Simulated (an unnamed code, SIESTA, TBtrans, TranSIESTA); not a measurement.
# Green-function transport: Pb chain with one Ti atom in line (relaxed at zero bias, lead layers held), part 3 of 5

A study of how the conductance of Pb chain with one Ti atom in line (relaxed at zero bias, lead layers held) changes with the level of theory. The current runs along the third cell vector; the first and last atoms are layers of the leads.

SIESTA 5.4.2, the unnamed code, TranSIESTA 5.4.2 and TBtrans 5.4.2; PBE, numerical atomic orbitals (DZP), PseudoDojo norm-conserving files converted to PSML; other levels are named step by step (the session's first sound run).

So far, transmission at the Fermi level: step 3 (the same cell by plane waves) 2.53.

## (5) The junction at zero bias, case PBE, DZP

This step: PBE, numerical atomic orbitals (DZP), PseudoDojo norm-conserving files converted to PSML; open system by non-equilibrium Green functions (TranSIESTA 5.4.2).

System of this step: Pb chain with one Ti atom in line as built, then relaxed. The cell holds 11 atoms: 10 Pb and 1 Ti. Cell: a = 9.000 Å, b = 9.000 Å, c = 31.158 Å, α = 90.0°, β = 90.0°, γ = 90.0°. Regions: left electrode layer, 3 atoms (3 Pb); scattering region, 5 atoms (4 Pb and 1 Ti); right electrode layer, 3 atoms (3 Pb). Vacuum lies along a and b. The structure's axis is c.

The scattering region is made self-consistent with the leads attached; the density comes from a contour in the complex plane, and the charge is free to flow in or out.

DEV.fdf

```
SystemLabel DEV
NumberOfAtoms 11
NumberOfSpecies 2
%block ChemicalSpeciesLabel
  1 82 Pb
  2 22 Ti
%endblock ChemicalSpeciesLabel
LatticeConstant 1.0 Ang
%block LatticeVectors
  9.000000 0.000000 0.000000
  0.000000 9.000000 0.000000
  0.000000 0.000000 31.157800
%endblock LatticeVectors
AtomicCoordinatesFormat Ang
%block AtomicCoordinatesAndAtomicSpecies
  4.500000 4.500000 1.450000 1
  4.500000 4.500000 4.350000 1
  4.500000 4.500000 7.250000 1
  4.500000 4.500000 10.133469 1
  4.500000 4.500000 12.945964 1
  4.500000 4.500000 15.578900 2
  4.500000 4.500000 18.211836 1
  4.500000 4.500000 21.024331 1
  4.500000 4.500000 23.907800 1
  4.500000 4.500000 26.807800 1
  4.500000 4.500000 29.707800 1
%endblock AtomicCoordinatesAndAtomicSpecies
XC.Functional GGA
XC.Authors PBE
PAO.BasisSize DZP
PAO.EnergyShift 0.01 Ry
PAO.SplitNorm 0.15
Mesh.Cutoff 300 Ry
ElectronicTemperature 300 K
Spin non-polarized
MaxSCFIterations 200
SCF.MustConverge true
SCF.DM.Tolerance 0.002
SCF.H.Tolerance 0.03 eV
TS.SCF.DM.Tolerance 0.0001
TS.SCF.H.Tolerance 2.205e-04 Ry
SCF.Mixer.Method Pulay
SCF.Mixer.Weight 0.1
SCF.Mixer.History 10
WriteMullikenPop 1
%block kgrid.MonkhorstPack
  1 0 0 0.0
  0 1 0 0.0
  0 0 5 0.0
%endblock kgrid.MonkhorstPack
%block TS.Elecs
  Left
  Right
%endblock TS.Elecs
%block TS.Elec.Left
  HS ELEC.TSHS
  DM-init bulk
  chemical-potential Left
  semi-inf-direction -A3
  electrode-position 1
  bulk true
  Eta 0.0001 eV
  Out-of-core true
  tbt.Out-of-core false
%endblock TS.Elec.Left
%block TS.Elec.Right
  HS ELEC.TSHS
  DM-init bulk
  chemical-potential Right
  semi-inf-direction +A3
  electrode-position end -1
  bulk true
  Eta 0.0001 eV
  Out-of-core true
  tbt.Out-of-core false
%endblock TS.Elec.Right
%block TS.ChemPots
  Left
  Right
%endblock TS.ChemPots
%block TS.ChemPot.Left
  mu V/2
  contour.eq
    begin
      C-Left
      T-Left
    end
%endblock TS.ChemPot.Left
%block TS.Contour.C-Left
  part circle
  from -80.0 eV + V/2 to -10 kT + V/2
  points 40
  method g-legendre
%endblock TS.Contour.C-Left
%block TS.Contour.T-Left
  part tail
  from prev to inf
  points 10
  method g-fermi
%endblock TS.Contour.T-Left
%block TS.ChemPot.Right
  mu -V/2
  contour.eq
    begin
      C-Right
      T-Right
    end
%endblock TS.ChemPot.Right
%block TS.Contour.C-Right
  part circle
  from -80.0 eV - V/2 to -10 kT - V/2
  points 40
  method g-legendre
%endblock TS.Contour.C-Right
%block TS.Contour.T-Right
  part tail
  from prev to inf
  points 10
  method g-fermi
%endblock TS.Contour.T-Right
TS.Elecs.Neglect.Principal true
TS.Contours.Eq.Pole 2.5 eV
%block TS.Contours.nEq
  neq
%endblock TS.Contours.nEq
%block TS.Contour.nEq.neq
  part line
  from -|V|/2 - 5 kT to |V|/2 + 5 kT
  delta 0.02 eV
  method mid-rule
%endblock TS.Contour.nEq.neq
SaveElectrostaticPotential true
DM.UseSaveDM true
SolutionMethod transiesta
TS.Voltage 0 eV
TS.SCF.dQ.Converge false
TS.Contours.nEq.Eta 0.005 eV
```

Started as:

```sh
OMP_NUM_THREADS=1 mpirun -n 4 siesta DEV.fdf > dzp.scf0.out
```

What it wrote:

```text
[set-up: chosen lines alone; mixer, timer, moment and ruler lines and repeats of a warning are left out throughout]
                           *  WELCOME TO SIESTA  *
reinit: Reading from file DEV.fdf
reinit: System Label: DEV
Semicore shell(s) with 10 electrons included in the valence for Pb
Semicore shell(s) with  8 electrons included in the valence for Ti
# WARNING: This information might be incomplete!
siesta: System type = chain
initatomlists: Number of atoms, orbitals, and projectors:     11   199   198
redata: Spin configuration                          = none
redata: Mesh Cutoff                                 =   300.0000 Ry
redata: Max. number of SCF Iter                     =      200
Total number of electrons:   152.000000
siesta: k-grid: Number of k-points = 3
ts: Voltage                                         =    0.0000 Volts
ts: Electronic temperature                          =  300.000000 K
ts: Solution method                                 =    BTD
ts:           >> Electrodes <<
ts: >> Left
ts:   Semi-infinite direction for electrode         = negative wrt. E3
ts:   Chemical shift                                =    0.000000 eV
ts:   Electronic temperature                        =  300.000000 K
ts:   Bulk H, S in electrode region                 =    T
ts: >> Right
ts:   Semi-infinite direction for electrode         = positive wrt. E3
ts:   Chemical shift                                =    0.000000 eV
ts:   Electronic temperature                        =  300.000000 K
ts:   Bulk H, S in electrode region                 =    T
ts:            >> Residual contour <<
ts:    Number of poles                              =   16
ts:          >> Equilibrium contour <<
 Left principal cell is perfect!
 Right principal cell is perfect!
Attempting to read DM, EDM from TSDE file... Failed...
Attempting to read DM from file... Failed...
transiesta: Initialization run using siesta
InitMesh: MESH = 96 x 96 x 360 = 3317760
InitMesh: Mesh cutoff (required, used) =   300.000   314.456 Ry
[...]
iscf     Eharris(eV)        E_KS(eV)     FreeEng(eV)     dDmax    Ef(eV) dHmax(eV)
   scf:    1   -20710.009828   -20724.838444   -20724.878931  1.680362 -3.162673 27.267787
   scf:    2   -19911.532653   -20491.956821   -20492.064152  1.574479 -3.921188119.829322
   scf:    3   -20653.362972   -20731.477939   -20731.508864  1.574482 -3.200267 19.719872
   scf:    4   -20731.662332   -20731.601365   -20731.632251  0.022082 -3.275836 19.471404
   scf:    5   -20737.548904   -20734.887227   -20734.921403  0.089998 -3.480018 12.763452
   scf:    6   -20711.678224   -20731.209102   -20731.312638  0.491862 -3.921046 19.243180
   scf:    7   -20731.049563   -20736.688247   -20736.723159  0.491187 -3.857429  6.385645
   scf:    8   -20736.880041   -20736.795251   -20736.830913  0.015942 -3.842569  6.207661
   scf:    9   -20736.929063   -20736.865957   -20736.903894  0.019134 -3.856497  5.776978
   scf:   10   -20732.277838   -20736.266255   -20736.352744  0.333612 -3.880777  8.175698
   scf:   11   -20736.022046   -20737.270168   -20737.321388  0.269802 -3.838149  3.329232
   scf:   12   -20737.234946   -20737.253020   -20737.303933  0.002192 -3.839972  3.480833
   scf:   13   -20737.205218   -20737.415591   -20737.482971  0.105113 -3.855898  1.228521
   scf:   14   -20737.453482   -20737.438298   -20737.503446  0.016590 -3.853982  0.568691
   scf:   15   -20737.448574   -20737.445403   -20737.508839  0.011592 -3.851389  0.088153
   scf:   16   -20737.444527   -20737.445760   -20737.508136  0.007036 -3.849833  0.218939
   scf:   17   -20737.445944   -20737.446000   -20737.508835  0.003250 -3.850204  0.086875
   scf:   18   -20737.445676   -20737.445876   -20737.508961  0.001854 -3.850475  0.020438
SCF Convergence by DM+H criterion
max |DM_out - DM_in|         :     0.0018543987
max |H_out - H_in|      (eV) :     0.0204383152
SCF cycle converged after 18 iterations
[...]
*  WELCOME TO TRANSIESTA  *
[...]
transiesta: Initializing bulk DM in electrodes.
[...]
transiesta: Charge distribution, target =    152.00000
Total charge                  [Q]  :    152.02669
Device                        [D]  :     67.08889
Left                          [E1] :    41.09256
Left                 / device [C1] :     0.92262
Right                         [E2] :    41.09256
Right                / device [C2] :     0.92262
Other                         [O]  :      0.90744
Excess charge                [dQ]  :  2.66853E-02
ts-q:         D        E1        C1        E2        C2         dQ
ts-q:    67.483    41.093     0.952    41.093     0.952  0.480E+00
[...]
iscf     Eharris(eV)        E_KS(eV)     FreeEng(eV)     dDmax    Ef(eV) dHmax(eV)
ts-scf:    1   -24025.791897   -24024.517848   -24024.517848  0.131077 -3.850475  5.665864
ts-q:    65.315    41.093     0.833    41.093     0.833 -0.193E+01
ts-scf:    2   -23959.697954   -24004.796940   -24004.796940  0.278756 -3.850475 23.442945
ts-q:    66.707    41.093     0.908    41.093     0.908 -0.385E+00
[... further lines left out ...]
ts-q:    66.961    41.093     0.904    41.093     0.904 -0.139E+00
ts-scf:    8   -24021.516488   -24021.604385   -24021.604385  0.006291 -3.850475  2.750512
ts-q:    66.975    41.093     0.905    41.093     0.905 -0.122E+00
ts-scf:    9   -24021.779721   -24021.688632   -24021.688632  0.008950 -3.850475  2.477173
ts-q:    67.115    41.093     0.904    41.093     0.904  0.164E-01
ts-scf:   10   -24022.676105   -24022.252216   -24022.252216  0.067666 -3.850475  0.541465
ts-q:    67.076    41.093     0.904    41.093     0.904 -0.228E-01
ts-scf:   11   -24021.939182   -24022.104675   -24022.104675  0.016360 -3.850475  0.213134
ts-q:    67.089    41.093     0.905    41.093     0.905 -0.942E-02
ts-scf:   12   -24022.238192   -24022.170632   -24022.170632  0.005245 -3.850475  0.009337
ts-q:    67.088    41.093     0.905    41.093     0.905 -0.101E-01
ts-scf:   13   -24022.166299   -24022.168528   -24022.168528  0.000619 -3.850475  0.026979
ts-q:    67.088    41.093     0.905    41.093     0.905 -0.107E-01
ts-scf:   14   -24022.165742   -24022.167194   -24022.167194  0.001226 -3.850475  0.040455
ts-q:    67.090    41.093     0.905    41.093     0.905 -0.811E-02
ts-scf:   15   -24022.186802   -24022.176799   -24022.176799  0.001861 -3.850475  0.015058
ts-q:    67.090    41.093     0.905    41.093     0.905 -0.803E-02
ts-scf:   16   -24022.177971   -24022.177378   -24022.177378  0.000905 -3.850475  0.017039
ts-q:    67.090    41.093     0.905    41.093     0.905 -0.860E-02
ts-scf:   17   -24022.173099   -24022.175289   -24022.175289  0.001102 -3.850475  0.005133
ts-q:    67.090    41.093     0.905    41.093     0.905 -0.875E-02
ts-scf:   18   -24022.174236   -24022.174775   -24022.174775  0.000416 -3.850475  0.002255
ts-q:    67.090    41.093     0.905    41.093     0.905 -0.876E-02
ts-scf:   19   -24022.174684   -24022.174731   -24022.174731  0.000013 -3.850475  0.002014
SCF Convergence by DM+H criterion
max |DM_out - DM_in|         :     0.0000130837
max |H_out - H_in|      (eV) :     0.0020144755
     Q(TS) - Q(dev)          :    -0.0087569820
SCF cycle converged after 19 iterations
[...]
siesta: E_KS(eV) =           -20737.6743
[...]
Max    0.157740    constrained
[...]
Max    0.157740    constrained
[...]
transiesta: Charge distribution, target =    152.00000
Total charge                  [Q]  :    151.99124
Device                        [D]  :     67.08957
Left                          [E1] :    41.09256
Left                 / device [C1] :     0.90456
Right                         [E2] :    41.09256
Right                / device [C2] :     0.90456
Other                         [O]  :      0.90744
Excess charge                [dQ]  : -8.75698E-03
[...]
siesta: Final energy (eV):
siesta:  Band Struct. =   -2753.435737
siesta:       Kinetic =   10046.251077
siesta:       Hartree =   13053.784625
siesta:         Edftu =       0.000000
siesta:       Eso     =       0.000000
siesta:    Ext. field =       0.000000
siesta:         Exch. =   -5311.422915
siesta:         Corr. =    -355.987301
siesta:     Bulk bias =       0.000000
siesta:   Exch.-corr. =   -5667.410216
siesta:  Ion-electron =  -35564.848101
siesta:       Ion-ion =   -2605.451671
siesta:       Ekinion =       0.000000
siesta: D3 dispersion =       0.000000
siesta:         Total =  -20737.674287
ts:         E-dN  =       0.000000
ts:     Band Stru =   -1329.972592
ts:       Kinetic =    4413.181110
ts:      Ion-elec =  -33216.278578
ts:         Total =  -24022.174731
siesta:         Fermi =      -3.850475
siesta: Atomic forces (eV/Ang):
siesta:      1    0.000000    0.000000    0.000179
siesta:      2    0.000000   -0.000000    0.034616
siesta:      3   -0.000000   -0.000000   -0.121964
siesta:      4   -0.000000    0.000000   -0.157740
siesta:      5   -0.000000    0.000000    0.062716
siesta:      6    0.000000   -0.000000   -0.000004
siesta:      7   -0.000000    0.000000   -0.062726
siesta:      8    0.000000   -0.000000    0.157739
siesta:      9    0.000000    0.000000    0.121966
siesta:     10    0.000000   -0.000000   -0.034609
siesta:     11    0.000000   -0.000000   -0.000174
siesta: ----------------------------------------
siesta:    Tot    0.000000   -0.000000   -0.000000
[...]
WARNING: BASIS_ENTHALPY and BASIS_HARRIS_ENTHALPY files are deprecated. They will be removed in future releases.
[...]
Mulliken Atomic Populations:
Atom #   charge [q] valence [e]  Species
     1    -0.000000   14.000000  Pb
     2    -0.000600   14.000600  Pb
     3     0.002042   13.997958  Pb
     4    -0.018144   14.018144  Pb
     5    -0.039820   14.039820  Pb
     6     0.121802   11.878198  Ti
     7    -0.039820   14.039820  Pb
     8    -0.018145   14.018145  Pb
     9     0.002041   13.997959  Pb
    10    -0.000600   14.000600  Pb
    11     0.000000   14.000000  Pb
--------------------
 Total     0.008757
[...]
dhscf: Vacuum level (max, mean) =    0.001991   -0.115318 eV
[...]
Job completed
Job completed
```

This step gave:

```yaml
orbitals: 199
excess_charge_of_the_open_region: -0.00876 e
```

The open region is not held to a fixed charge; it ends 0.0088 electron under neutrality, which is small.

## (6) T(E) at 0 V, case PBE, DZP

This step: PBE, numerical atomic orbitals (DZP), PseudoDojo norm-conserving files converted to PSML; open system by non-equilibrium Green functions (TBtrans 5.4.2).

T(E) comes from the Green function of the saved Hamiltonian with both leads attached, energy by energy.

TBT.fdf

```
TS.Voltage 0 eV
%block TBT.k
  1 0 0 0.0
  0 1 0 0.0
  0 0 1 0.0
%endblock TBT.k
%block TBT.Contour.line
  from -2.0125 eV to 2.0125 eV
  delta 0.025 eV
  method mid-rule
%endblock TBT.Contour.line
TBT.T.Bulk true
TBT.DOS.Gf true
TBT.T.Eig 3
TBT.Elecs.Eta 0.0001 eV
TBT.DOS.A true
TBT.Current.Orb true
%include DEV.fdf
```

Started as:

```sh
OMP_NUM_THREADS=1 mpirun -n 4 tbtrans TBT.fdf > dzp.tbt0.out
```

What it wrote:

```text
[set-up: chosen lines alone; mixer, timer, moment and ruler lines and repeats of a warning are left out throughout]
                           *  WELCOME TO TBtrans  *
reinit: Reading from file TBT.fdf
reinit: System Label: DEV
tbt: Number of transport k-points = 1
tbt: Electronic temperature (reference)             =  300.0000 K
tbt: No applied bias
tbt:           >> Electrodes <<
tbt: >> Left
tbt:   Chemical shift                               =    0.000000 eV
tbt:   Electronic temperature                       =  300.000000 K
tbt:   Electrode self-energy imaginary Eta          =  0.1000E-03 eV
tbt: >> Right
tbt:   Chemical shift                               =    0.000000 eV
tbt:   Electronic temperature                       =  300.000000 K
tbt:   Electrode self-energy imaginary Eta          =  0.1000E-03 eV
ts:              >> TBtrans contour <<
 Left principal cell is perfect!
 Right principal cell is perfect!
Region (5): [A]-device
  [ 4 -- 8 ]
  [ 1 -- 3 ]
  [ 4 -- 5 ]
  [ 9 -- 11 ]
  [ 7 -- 8 ]
Region (3): [TRI] device region
tbt: Estimated file size of DEV.TBT.nc: 4.458 MB
[...]
Currents (ensure entire Fermi function window):
Left -> Right, V [V] / I [A]:  0.00000     V /  0.00000     A
Left -> Right, V [V] / P [W]:  0.00000     V /  0.00000     W
```

This step gave:

```
transmission at the Fermi level : 2.573
open channels of the lead       : 2.999
conductance                     : 2.578 G₀
thermopower                     : -0.8120 μV/K
```

One spin. The transmission by energy, zero at the Fermi level:

```csv
energy (eV),transmission
-2.000,0.887
-1.900,0.851
-1.800,0.818
-1.700,0.789
-1.600,0.762
-1.500,0.738
-1.400,0.716
-1.300,0.697
-1.200,0.680
-1.100,0.665
-1.000,0.651
-0.900,0.640
-0.800,0.629
-0.700,0.621
-0.600,2.45
-0.500,2.60
-0.400,2.60
-0.300,2.58
-0.200,2.57
-0.100,2.56
0.000,2.57
0.100,2.63
0.175,2.89
0.200,2.24
0.300,2.33
0.400,2.39
0.500,2.40
0.600,2.40
0.700,2.40
0.800,2.40
0.900,2.39
1.000,2.39
1.100,2.40
1.200,2.40
1.300,2.41
1.400,2.41
1.500,2.42
1.600,2.44
1.700,2.45
1.800,2.47
1.900,2.48
2.000,2.50
```

Mulliken DOS an atom, one spin over height of the atomic layer and energy from the Fermi level.

Values in states/eV, 22 rows by 5 columns, each cell a mean:
```
0.38 0.35 0.52 0.35 0.38
0.39 0.34 0.52 0.34 0.39
0.42 0.33 0.53 0.33 0.42
0.44 0.33 0.55 0.33 0.44
0.47 0.34 0.56 0.34 0.47
0.48 0.35 0.57 0.35 0.48
0.48 0.37 0.59 0.37 0.48
0.47 0.39 0.62 0.39 0.47
0.46 0.42 0.69 0.42 0.46
0.45 0.45 2.64 0.45 0.45
0.45 0.50 1.96 0.50 0.45
0.48 0.58 0.73 0.58 0.48
0.59 0.67 0.71 0.67 0.59
0.84 0.80 0.71 0.80 0.84
0.90 0.68 0.49 0.68 0.90
0.08 0.10 0.12 0.10 0.08
0.08 0.10 0.10 0.10 0.08
0.08 0.10 0.10 0.10 0.08
0.09 0.11 0.11 0.11 0.09
0.10 0.11 0.11 0.11 0.10
0.11 0.12 0.12 0.12 0.11
0.11 0.13 0.13 0.13 0.11
```
Columns: height of the atomic layer (Å) from 10.1 to 21.0; rows upwards: energy from the Fermi level (eV) from -2 to 2.

One spin. Table of open channels of the lead by energy, zero at the Fermi level:

```csv
energy (eV),open channels of the lead
-2.000,1.000
-1.800,1.000
-1.600,1.000
-1.400,1.000
-1.200,1.000
-1.000,1.000
-0.800,1.000
-0.600,3.00
-0.400,3.00
-0.200,3.00
0.000,3.00
0.200,3.00
0.400,3.00
0.600,3.00
0.800,3.00
1.000,3.00
1.200,3.00
1.400,3.00
1.600,3.00
1.800,3.00
2.000,3.00
```

The density of states, device has structure finer than the step of the table below, so its rows give means over 0.1 eV, whole bins alone (the curve runs from -2 to 2 eV). Peaks (eV: height): 0.20: 24.7.

One spin; device region. The density of states, device by energy, zero at the Fermi level; means over each step:

```csv
energy (eV),"density of states, device (states/eV)"
-1.9,0.606
-1.8,0.581
-1.7,0.558
-1.6,0.538
-1.5,0.520
-1.4,0.503
-1.3,0.488
-1.2,0.473
-1.1,0.460
-1.0,0.448
-0.9,0.486
-0.8,0.433
-0.7,2.03
-0.6,4.92
-0.5,4.21
-0.4,3.65
-0.3,3.27
-0.2,3.01
-0.1,2.85
0.0,2.79
0.1,3.23
0.2,11.2
0.3,3.03
0.4,2.52
0.5,2.42
0.6,2.37
0.7,2.33
0.8,2.30
0.9,2.27
1.0,2.23
1.1,2.20
1.2,2.16
1.3,2.12
1.4,2.09
1.5,2.05
1.6,2.02
1.7,2.00
1.8,1.99
1.9,1.98
```

Table of eigenchannel transmission by energy, zero at the Fermi level:

```csv
energy (eV),channel 1,channel 2,channel 3
-2.000,0.887,2.2e-12,8.0e-13
-1.800,0.818,2.1e-12,7.0e-13
-1.600,0.762,2.1e-12,5.4e-13
-1.400,0.716,2.1e-12,3.4e-13
-1.200,0.680,4.8e-12,4.8e-12
-1.000,0.651,3.7e-10,3.7e-10
-0.800,0.629,6.5e-8,6.5e-8
-0.600,0.919,0.919,0.614
-0.400,0.998,0.998,0.605
-0.200,0.982,0.982,0.606
0.000,0.970,0.970,0.633
0.200,0.960,0.960,0.320
0.400,0.950,0.950,0.485
0.600,0.940,0.940,0.519
0.800,0.932,0.932,0.532
1.000,0.927,0.927,0.540
1.200,0.927,0.927,0.547
1.400,0.931,0.931,0.553
1.600,0.938,0.938,0.560
1.800,0.949,0.949,0.567
2.000,0.963,0.963,0.575
```

The conductance is 2.58 G0. The largest eigenchannels at the Fermi level pass 0.97, 0.97 and 0.63. By hand: With G0 = 2e²/h = 77.48 µS, G = 2.58 × 77.48 µS = 200 µS, a resistance of 5.01 kΩ. Mott's formula S = −(π²k²T/3e) d ln T/dE has the factor 7.33 µV/K × eV at 300 K; T(−0.05 eV) = 2.566 and T(+0.05 eV) = 2.590 give a slope of 0.0908 per eV and S ≈ -0.666 µV/K, against -0.812 from the full integral. The shot noise follows from the channels: F = ΣT(1 − T)/ΣT = 0.290 / 2.57 = 0.11.

## (7) Self-consistent junction, 0 V, case basis TZP

This step: PBE, numerical atomic orbitals (TZP), PseudoDojo norm-conserving files converted to PSML; open system by non-equilibrium Green functions (TranSIESTA 5.4.2).

Changed here: basis TZP. A smaller basis is cheaper as a rule and a larger one more complete; the conductance shows what that is worth. The electrode was run again at this level first.

Changes to DEV.fdf since step 5:

```diff
@@ -29,3 +29,3 @@
 XC.Authors PBE
-PAO.BasisSize DZP
+PAO.BasisSize TZP
 PAO.EnergyShift 0.01 Ry
```

Started as:

```sh
OMP_NUM_THREADS=1 mpirun -n 4 siesta DEV.fdf > tzp.scf0.out
```

What it wrote:

```text
[...]
initatomlists: Number of atoms, orbitals, and projectors:     11   245   198
siesta: k-grid: Number of k-points = 3
ts: Voltage                                         =    0.0000 Volts
Attempting to read DM, EDM from TSDE file... Failed...
Attempting to read DM from file... Failed...
InitMesh: MESH = 96 x 96 x 360 = 3317760
[...]
iscf     Eharris(eV)        E_KS(eV)     FreeEng(eV)     dDmax    Ef(eV) dHmax(eV)
[...]
ts-scf:   27   -24022.489196   -24022.488142   -24022.488142  0.000975 -3.842498  0.002225
[...]
ts-q:    67.073    41.071     0.923    41.071     0.923 -0.887E-02
ts-scf:   30   -24022.487678   -24022.487745   -24022.487745  0.000018 -3.842498  0.000083
[...]
SCF Convergence by DM+H criterion
max |DM_out - DM_in|         :     0.0000176392
max |H_out - H_in|      (eV) :     0.0000830464
     Q(TS) - Q(dev)          :    -0.0088702498
SCF cycle converged after 30 iterations
Total charge                  [Q]  :    151.99113
Excess charge                [dQ]  : -8.87025E-03
siesta:         Total =  -20738.012046
siesta:         Fermi =      -3.842498
dhscf: Vacuum level (max, mean) =    0.000340   -0.116040 eV
Job completed
```

The open region is not held to a fixed charge; it ends 0.0089 electron under neutrality, which is small.

(Part 3 of 5 ends here.)

[Logs are printed without paths, hosts, clocks, repeated set-up lines and the standing remarks that a program may print on its own settings, such as how far it seeks lower states.]

[Hosts, paths, dates, database ids (printed as entryN), source tags and the programs' standing remarks are cut or masked in the printed files.]

[The hand estimate by Mott's formula is printed only where it lies within 25 % of the full integral.]
